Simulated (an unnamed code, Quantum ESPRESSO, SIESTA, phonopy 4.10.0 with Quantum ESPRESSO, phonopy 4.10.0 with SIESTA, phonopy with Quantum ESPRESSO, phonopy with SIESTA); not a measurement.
**Li3TeCl (Pm-3m): converging finite-displacement phonons**

Wanted: convergence of finite-displacement phonons of Li3TeCl (Pm-3m).

Calculated with Quantum ESPRESSO 7.5; DFT PBEsol, plane waves, GBRV ultrasoft pseudopotentials (first level).

Most raw output is cut from this account.

The structure was built from a prototype and need not be the compound's stable phase.

### 1. The starting structure

The structure is cubic, space group Pm-3m (No. 221). Conventional cell: a = 5.643 Å, b = 5.643 Å, c = 5.643 Å, α = 90.00°, β = 90.00°, γ = 90.00°. Cl has 12 Li at 3.99 Å nearest. Te has 6 Li at 2.82 Å nearest. Nearest to Li lie 2 Te at 2.82 Å. Farther neighbours and most contacts between anions are not listed.

### 2. A first look

A cheap run with smearing and empty bands tells whether the crystal has a gap, which sets the smearing width and the k meshes later on.

This step: DFT PBEsol, scalar-relativistic, plane waves, PAW; PAW set soft_1 (unnamed code).

input.yaml reads:

```yaml
crystal:
  lattice:
    - [5.643, 0.0, 0.0]
    - [0.0, 5.643, 0.0]
    - [0.0, 0.0, 5.643]
  atoms:
    - { symbol: Cl, position: [0.0, 0.0, 0.0] }
    - { symbol: Te, position: [0.5, 0.5, 0.5] }
    - { symbol: Li, position: [0.5, 0.5, 0.0] }
    - { symbol: Li, position: [0.5, 0.0, 0.5] }
    - { symbol: Li, position: [0.0, 0.5, 0.5] }
kpoints:
  mp_grid: { grid: [4, 4, 4] }
hamiltonian:
  xc: pbesol
  pseudopotentials: { kind: paw, paw: { folder: soft_1 }, xc_functional: pbe }
scf:
  occupations: { method: gaussian, width: 0.1 }
output:
  forces: true
  stress: true
  eigenvalues: true
```

The run is started by

```
$ dft run input.yaml --threads 4 --pin off --max-ram 9216MiB --backend cpu --events-out ev --progress --plain --runs-dir out
```

Run time: 7.3 s. Hardware: 4 threads of Arm Neoverse V1, shared host; peak memory 0.36 GiB.

Numbers from this step:

```yaml
pressure: -2.991 GPa
gap_on_the_k_mesh: 2.795 eV
volume_per_atom: 35.94 Å³
```

A gap of 2.8 eV opens on this mesh, so the crystal is taken as an insulator; the start stands at -3.0 GPa.

### 3. The level's own cell, Quantum ESPRESSO PBEsol

A level has its own equilibrium cell, which is sought here; levels that aren't relaxed below take the first one's cell. Plane waves with GBRV ultrasoft potentials: the basis doesn't move with the atoms and converges with the cutoff.

This step: DFT PBEsol, plane waves, GBRV ultrasoft pseudopotentials (Quantum ESPRESSO 7.5).

relax.py reads:

```python
import os
import numpy as np
from ase.io import read, write
from ase.calculators.espresso import Espresso, EspressoProfile
from ase.constraints import FixSymmetry
from ase.optimize import BFGS
from ase.filters import FrechetCellFilter

def calculator(label):
    return Espresso(profile=EspressoProfile(command='mpirun -n 4 pw.x -nk 4', pseudo_dir=os.path.abspath('pseudo')), directory=label,
                    pseudopotentials={'Cl': 'Cl.upf', 'Te': 'Te.upf', 'Li': 'Li.upf'}, kpts=(4, 4, 4),
                    input_data=dict(ecutwfc=61.0, ecutrho=366.0, occupations='smearing', smearing='gaussian', degauss=0.002, conv_thr=1e-10,
                                    mixing_beta=0.7, electron_maxstep=200, tprnfor=True, tstress=True, disk_io='none'))

atoms = read('POSCAR')
atoms.set_constraint(FixSymmetry(atoms, symprec=1e-3))
atoms.calc = calculator('relax')
opt = BFGS(FrechetCellFilter(atoms), trajectory='relax.traj')
if not opt.run(fmax=0.002, steps=80):
    raise RuntimeError('relaxation not converged')
print('cell', atoms.cell.cellpar().round(4), 'volume per atom', round(atoms.get_volume() / len(atoms), 4))
```

POSCAR reads:

```
Cl Te Li
 1.0000000000000000
     5.6429999999999998    0.0000000000000000    0.0000000000000000
     0.0000000000000000    5.6429999999999998    0.0000000000000000
     0.0000000000000000    0.0000000000000000    5.6429999999999998
 Cl  Te  Li 
   1   1   3
Direct
  0.0000000000000000  0.0000000000000000  0.0000000000000000
  0.5000000000000000  0.5000000000000000  0.5000000000000000
  0.5000000000000000  0.5000000000000000  0.0000000000000000
  0.5000000000000000  0.0000000000000000  0.5000000000000000
  0.0000000000000000  0.5000000000000000  0.5000000000000000
```

The run is started by

```
$ python relax.py
```

Relaxation path:

```tsv
step	energy less that of the first step (eV)	volume (Å³)
1	0.0000	179.69
2	-0.0190	178.67
3	-0.3456	158.46
4	-0.5082	140.54
5	-0.5179	134.69
6	-0.5182	135.56
```

```tsv
conventional cell, symmetrised	before	after	change
a (Å)	5.643	5.137	-9.0 %
b (Å)	5.643	5.137	-9.0 %
c (Å)	5.643	5.137	-9.0 %
volume (Å³/atom)	35.94	27.11	-24.6 %
```

The relaxed structure:

```
Cl Te Li
1.0
     5.13705    0.00000    0.00000
     0.00000    5.13705    0.00000
     0.00000    0.00000    5.13705
Cl Te Li
1 1 3
Direct
  0.00000 0.00000 0.00000
  0.50000 0.50000 0.50000
  0.50000 0.50000 0.00000
  0.50000 0.00000 0.50000
  0.00000 0.50000 0.50000
```

Worked out from the results:

```yaml
volume_per_atom: 27.11 Å³
```

The cutoff is raised for this step, since the stress converges more slowly than the forces and a low one would shrink the cell.

### 4. Forces on displaced atoms, Quantum ESPRESSO PBEsol (own cell)

At the zone centre all cells move alike, so single atoms of the unit cell are moved, by 0.02 Å along the few directions that symmetry leaves unlike. A plane-wave run of another program serves as the yardstick of the series.

forces.py reads:

```python
import os
import numpy as np
from ase.io import read, write
from ase.calculators.espresso import Espresso, EspressoProfile
from glob import glob

def calculator(label):
    return Espresso(profile=EspressoProfile(command='mpirun -n 4 pw.x -nk 4', pseudo_dir=os.path.abspath('pseudo')), directory=label,
                    pseudopotentials={'Cl': 'Cl.upf', 'Te': 'Te.upf', 'Li': 'Li.upf'}, kpts=(4, 4, 4),
                    input_data=dict(ecutwfc=45.0, ecutrho=270.0, occupations='smearing', smearing='gaussian', degauss=0.002, conv_thr=1e-10,
                                    mixing_beta=0.7, electron_maxstep=200, tprnfor=True, tstress=False, disk_io='none'))

forces = []
for name in sorted(glob('POSCAR-*')):
    atoms = read(name, format='vasp')
    atoms.calc = calculator(name.replace('POSCAR', 'disp'))
    forces.append(atoms.get_forces())
    print(name, 'energy', round(atoms.get_potential_energy(), 6), 'eV  largest force', round(float(abs(forces[-1]).max()), 5), 'eV/A', flush=True)
np.save('forces.npy', np.array(forces))
```

POSCAR reads:

```
Cl Te Li
 1.0000000000000000
     5.1370454000000025    0.0000000000000000    0.0000000000000000
     0.0000000000000000    5.1370454000000025    0.0000000000000000
     0.0000000000000000    0.0000000000000000    5.1370454000000025
 Cl  Te  Li 
   1   1   3
Direct
  0.0000000000000000  0.0000000000000000  0.0000000000000000
  0.5000000000000000  0.5000000000000000  0.5000000000000000
  0.5000000000000000  0.5000000000000000  0.0000000000000000
  0.5000000000000000  0.0000000000000000  0.5000000000000000
  0.0000000000000000  0.5000000000000000  0.5000000000000000
```

displace.py reads:

```python
import phonopy
from phonopy.interface.calculator import read_crystal_structure, write_supercells_with_displacements

cell, info = read_crystal_structure('POSCAR', interface_mode='vasp')
ph = phonopy.Phonopy(cell, supercell_matrix=[1, 1, 1], primitive_matrix='P')
ph.generate_displacements(distance=0.02)
write_supercells_with_displacements('vasp', ph.supercell, ph.supercells_with_displacements)
ph.save('phonopy_disp.yaml')
print(len(ph.supercells_with_displacements), 'displaced supercells of', len(ph.supercell), 'atoms')
```

The run is started by

```
$ python displace.py
$ python forces.py
```

The largest force components lie between 0.012 and 0.12 eV/Å. The forces are taken at 45 Ry, well under the cutoff of the relaxation, so they carry a larger basis error.

### 5. From forces to phonons, Quantum ESPRESSO PBEsol (own cell)

Forces over shifts give the constants, symmetry fills in the rest, and the drift of the forces is removed so that the acoustic modes vanish at Γ.

phonons.py reads:

```python
import numpy as np
import phonopy

ph = phonopy.load('phonopy_disp.yaml', produce_fc=False, is_nac=False)
f = np.load('forces.npy')
ph.forces = f - f.mean(axis=1, keepdims=True)
ph.produce_force_constants()
ph.symmetrize_force_constants()
ph.run_qpoints([[0, 0, 0]])
print('THz', np.round(ph.qpoints.frequencies[0], 3))
ph.set_irreps([0, 0, 0], degeneracy_tolerance=0.05)
ph.show_irreps()
```

The run is started by

```
$ python phonons.py
```

Numbers from this step:

| Property | Result |
| --- | --- |
| highest optical zone-centre mode (no LO-TO term) | 511.5 cm⁻¹ |
| lowest optical zone-centre mode | -175.6 cm⁻¹ |

No LO-TO term; unit eigenvectors of the mass-weighted matrix. The modes at Γ (shares of kinetic energy by element, %) (negative means imaginary):

```tsv
mode	frequency (cm⁻¹)	symmetry	Cl %	Te %	Li %
1	-175.6	T1u	21	0	79
2	-175.6	T1u	21	0	79
3	-175.6	T1u	21	0	79
4	-162.4	T2u	0	0	100
5	-162.4	T2u	0	0	100
6	-162.4	T2u	0	0	100
7	0.0	T1u	19	69	11
8	0.0	T1u	19	69	11
9	0.0	T1u	19	69	11
10	73.1	T1u	60	26	14
11	73.1	T1u	60	26	14
12	73.1	T1u	60	26	14
13	511.5	T1u	0	5	95
14	511.5	T1u	0	5	95
15	511.5	T1u	0	5	95
```

Displacements in mode 2 (-175.6 cm⁻¹), the largest set to 1:
```
Cl1 -0.32  0.00  0.00
Te2 -0.02  0.00  0.00
Li3  1.00  0.00  0.00
Li4  1.00  0.00  0.00
Li5  0.02  0.00  0.00
```

Displacements in mode 13 (511.5 cm⁻¹), the largest set to 1:
```
Cl1  0.00  0.00  0.00
Te2 -0.05  0.00  0.00
Li3 -0.02  0.00  0.00
Li4 -0.02  0.00  0.00
Li5  1.00  0.00  0.00
```

The lowest optical mode at Γ is imaginary, 176i cm⁻¹.

### 6. Forces on displaced atoms, energy shift 0.001 Ry

The energy shift sets how far the orbitals reach: a small one means longer, softer and dearer orbitals. Strictly confined atomic orbitals (TZP) keep the basis small; forces then carry an error of the basis and a ripple from the real-space grid.

This step: DFT PBEsol, numerical atomic orbitals (TZP), PseudoDojo norm-conserving pseudopotentials converted to PSML (SIESTA 5.4.2).

forces.py reads:

```python
import os
import numpy as np
from ase.io import read, write
from ase.units import Rydberg
from ase.calculators.siesta import Siesta
from ase.calculators.siesta.parameters import Species
from glob import glob

def calculator(label):
    return Siesta(label='siesta', directory=label, command='mpirun -n 4 siesta < PREFIX.fdf > PREFIX.out', xc='PBEsol', basis_set='TZP',
                  energy_shift=0.001 * Rydberg, mesh_cutoff=800 * Rydberg, spin='non-polarized', pseudo_path=os.path.abspath('pseudo'), symlink_pseudos=True,
                  species=[Species(symbol=e, basis_set='TZP', pseudopotential=e + '.psml') for e in ['Cl', 'Te', 'Li']],
                  fdf_arguments={'kgrid.MonkhorstPack': ['4 0 0 0.0', '0 4 0 0.0', '0 0 4 0.0'], 'SCF.DM.Tolerance': 1e-6, 'MaxSCFIterations': 200, 'SCF.MustConverge': True,
                                 'ElectronicTemperature': '0.01 eV', 'SCF.Mixer.Weight': 0.2, 'SCF.Mixer.History': 8, 'Diag.ParallelOverK': True, 'PAO.Polarization.NonPerturbative': True,
                                 'Grid.CellSampling': ['0.5 0.5 0.0', '0.5 0.0 0.5', '0.0 0.5 0.5']})

forces = []
for name in sorted(glob('POSCAR-*')):
    atoms = read(name, format='vasp')
    atoms.calc = calculator(name.replace('POSCAR', 'disp'))
    forces.append(atoms.get_forces())
    print(name, 'energy', round(atoms.get_potential_energy(), 6), 'eV  largest force', round(float(abs(forces[-1]).max()), 5), 'eV/A', flush=True)
np.save('forces.npy', np.array(forces))
```

POSCAR is that of step 4.

displace.py is that of step 4.

The run is started by

```
$ python displace.py
$ python forces.py
```

The largest force components lie between 0.012 and 0.13 eV/Å.

### 7. From forces to phonons, energy shift 0.001 Ry

phonons.py is that of step 5.

The run is started by

```
$ python phonons.py
```

The highest optical mode goes from 511 cm⁻¹ in the first run to 534 cm⁻¹ in the same cell.

### 8. Side by side: Quantum ESPRESSO PBEsol GBRV ultrasoft 45 (own cell) and SIESTA PBEsol TZP, shift 0.001 Ry

Both runs label their modes, so like is set beside like.

Numbers from this step:

| Item | Value |
| --- | --- |
| root-mean-square difference | 11.49 cm⁻¹ |
| largest difference | 22.78 cm⁻¹ |

Optical modes, paired by symmetry label. Frequencies side by side, by row:

```tsv
q (reciprocal lattice)	mode	Quantum ESPRESSO PBEsol GBRV ultrasoft 45 (own cell) (cm⁻¹)	SIESTA PBEsol TZP, shift 0.001 Ry (cm⁻¹)
0 0 0	1	-175.6	-175.8
0 0 0	2	-175.6	-175.8
0 0 0	3	-175.6	-175.8
0 0 0	4	-162.4	-160.6
0 0 0	5	-162.4	-160.6
0 0 0	6	-162.4	-160.6
0 0 0	10	73.14	75.59
0 0 0	11	73.14	75.59
0 0 0	12	73.14	75.59
0 0 0	13	511.5	534.2
0 0 0	14	511.5	534.2
0 0 0	15	511.5	534.2
```

The largest difference on the solved modes is 22.8 cm⁻¹, 4.5 % of the first level's highest frequency, on a mode that goes from 511 to 534 cm⁻¹.

### 9. Displaced cells, energy shift 0.005 Ry

forces.py, as its differences from that of step 6:

```diff
@@ -10,3 +10,3 @@
     return Siesta(label='siesta', directory=label, command='mpirun -n 4 siesta < PREFIX.fdf > PREFIX.out', xc='PBEsol', basis_set='TZP',
-                  energy_shift=0.001 * Rydberg, mesh_cutoff=800 * Rydberg, spin='non-polarized', pseudo_path=os.path.abspath('pseudo'), symlink_pseudos=True,
+                  energy_shift=0.005 * Rydberg, mesh_cutoff=800 * Rydberg, spin='non-polarized', pseudo_path=os.path.abspath('pseudo'), symlink_pseudos=True,
                   species=[Species(symbol=e, basis_set='TZP', pseudopotential=e + '.psml') for e in ['Cl', 'Te', 'Li']],
```

POSCAR is that of step 6.

displace.py is that of step 6.

The run is started by

```
$ python displace.py
$ python forces.py
```

The largest force components lie between 0.012 and 0.13 eV/Å.

### 10. Force constants by phonopy, energy shift 0.005 Ry

phonons.py is that of step 7.

The run is started by

```
$ python phonons.py
```

The highest optical mode goes from 511 cm⁻¹ in the first run to 538 cm⁻¹ in the same cell.

### 11. The two compared: Quantum ESPRESSO PBEsol GBRV ultrasoft 45 (own cell) and SIESTA PBEsol TZP, shift 0.005 Ry

Numbers from this step:

```yaml
root_mean_square_difference: 24.71 cm⁻¹
largest_difference: 38.21 cm⁻¹
```

Optical modes, paired by symmetry label. Frequencies side by side, by row:

```tsv
q (reciprocal lattice)	mode	Quantum ESPRESSO PBEsol GBRV ultrasoft 45 (own cell) (cm⁻¹)	SIESTA PBEsol TZP, shift 0.005 Ry (cm⁻¹)
0 0 0	1	-175.6	-189.8
0 0 0	2	-175.6	-189.8
0 0 0	3	-175.6	-189.8
0 0 0	4	-162.4	-200.6
0 0 0	5	-162.4	-200.6
0 0 0	6	-162.4	-200.6
0 0 0	10	73.14	65.08
0 0 0	11	73.14	65.08
0 0 0	12	73.14	65.08
0 0 0	13	511.5	538.2
0 0 0	14	511.5	538.2
0 0 0	15	511.5	538.2
```

The largest difference on the solved modes is 38.2 cm⁻¹, 7.5 % of the first level's highest frequency, on a mode that goes from 162i to 201i cm⁻¹.

### 12. Displaced cells, energy shift 0.01 Ry

forces.py, as its differences from that of step 9:

```diff
@@ -10,3 +10,3 @@
     return Siesta(label='siesta', directory=label, command='mpirun -n 4 siesta < PREFIX.fdf > PREFIX.out', xc='PBEsol', basis_set='TZP',
-                  energy_shift=0.005 * Rydberg, mesh_cutoff=800 * Rydberg, spin='non-polarized', pseudo_path=os.path.abspath('pseudo'), symlink_pseudos=True,
+                  energy_shift=0.01 * Rydberg, mesh_cutoff=800 * Rydberg, spin='non-polarized', pseudo_path=os.path.abspath('pseudo'), symlink_pseudos=True,
                   species=[Species(symbol=e, basis_set='TZP', pseudopotential=e + '.psml') for e in ['Cl', 'Te', 'Li']],
```

POSCAR is that of step 9.

displace.py is that of step 9.

The run is started by

```
$ python displace.py
$ python forces.py
```

The largest force components lie between 0.014 and 0.13 eV/Å.

### 13. From forces to phonons, energy shift 0.01 Ry

phonons.py is that of step 10.

The run is started by

```
$ python phonons.py
```

The highest optical mode goes from 511 cm⁻¹ in the first run to 536 cm⁻¹ in the same cell.

### 14. Side by side: Quantum ESPRESSO PBEsol GBRV ultrasoft 45 (own cell) and SIESTA PBEsol TZP, shift 0.01 Ry

Numbers from this step:

```
root-mean-square difference : 38.1 cm⁻¹
largest difference          : 67.43 cm⁻¹
```

Optical modes, paired by symmetry label. Frequencies side by side, by row:

```tsv
q (reciprocal lattice)	mode	Quantum ESPRESSO PBEsol GBRV ultrasoft 45 (own cell) (cm⁻¹)	SIESTA PBEsol TZP, shift 0.01 Ry (cm⁻¹)
0 0 0	1	-175.6	-200.1
0 0 0	2	-175.6	-200.1
0 0 0	3	-175.6	-200.1
0 0 0	4	-162.4	-229.8
0 0 0	5	-162.4	-229.8
0 0 0	6	-162.4	-229.8
0 0 0	10	73.14	66.12
0 0 0	11	73.14	66.12
0 0 0	12	73.14	66.12
0 0 0	13	511.5	536.2
0 0 0	14	511.5	536.2
0 0 0	15	511.5	536.2
```

The largest difference on the solved modes is 67.4 cm⁻¹, 13 % of the first level's highest frequency, on a mode that goes from 162i to 230i cm⁻¹.

### 15. Forces on displaced atoms, energy shift 0.02 Ry

forces.py, as its differences from that of step 12:

```diff
@@ -10,3 +10,3 @@
     return Siesta(label='siesta', directory=label, command='mpirun -n 4 siesta < PREFIX.fdf > PREFIX.out', xc='PBEsol', basis_set='TZP',
-                  energy_shift=0.01 * Rydberg, mesh_cutoff=800 * Rydberg, spin='non-polarized', pseudo_path=os.path.abspath('pseudo'), symlink_pseudos=True,
+                  energy_shift=0.02 * Rydberg, mesh_cutoff=800 * Rydberg, spin='non-polarized', pseudo_path=os.path.abspath('pseudo'), symlink_pseudos=True,
                   species=[Species(symbol=e, basis_set='TZP', pseudopotential=e + '.psml') for e in ['Cl', 'Te', 'Li']],
```

POSCAR is that of step 12.

displace.py is that of step 12.

The run is started by

```
$ python displace.py
$ python forces.py
```

The largest force components lie between 0.019 and 0.12 eV/Å.

### 16. Force constants by phonopy, energy shift 0.02 Ry

phonons.py is that of step 13.

The run is started by

```
$ python phonons.py
```

The highest optical mode goes from 511.5 cm⁻¹ in the first run to 512.3 cm⁻¹ in the same cell.

### 17. Side by side: Quantum ESPRESSO PBEsol GBRV ultrasoft 45 (own cell) and SIESTA PBEsol TZP, shift 0.02 Ry

Numbers from this step:

```yaml
root_mean_square_difference: 60.09 cm⁻¹
largest_difference: 109.3 cm⁻¹
```

Optical modes, paired by symmetry label. Frequencies side by side, by row:

```tsv
q (reciprocal lattice)	mode	Quantum ESPRESSO PBEsol GBRV ultrasoft 45 (own cell) (cm⁻¹)	SIESTA PBEsol TZP, shift 0.02 Ry (cm⁻¹)
0 0 0	1	-175.6	-225.5
0 0 0	2	-175.6	-225.5
0 0 0	3	-175.6	-225.5
0 0 0	4	-162.4	-271.7
0 0 0	5	-162.4	-271.7
0 0 0	6	-162.4	-271.7
0 0 0	10	73.14	69.75
0 0 0	11	73.14	69.75
0 0 0	12	73.14	69.75
0 0 0	13	511.5	512.3
0 0 0	14	511.5	512.3
0 0 0	15	511.5	512.3
```

The largest difference on the solved modes is 109.3 cm⁻¹, 21 % of the first level's highest frequency, on a mode that goes from 162i to 272i cm⁻¹.

(Part 1 of 2 ends here.)

[Host names and launcher messages were left out of these logs when they were recorded.]

[Logs are printed without paths, hosts, clocks, repeated set-up lines and the standing remarks that a program may print on its own settings, such as how far it seeks lower states.]

[Hosts, paths, dates, database ids (printed as entryN), source tags and the programs' standing remarks are cut or masked in the printed files.]
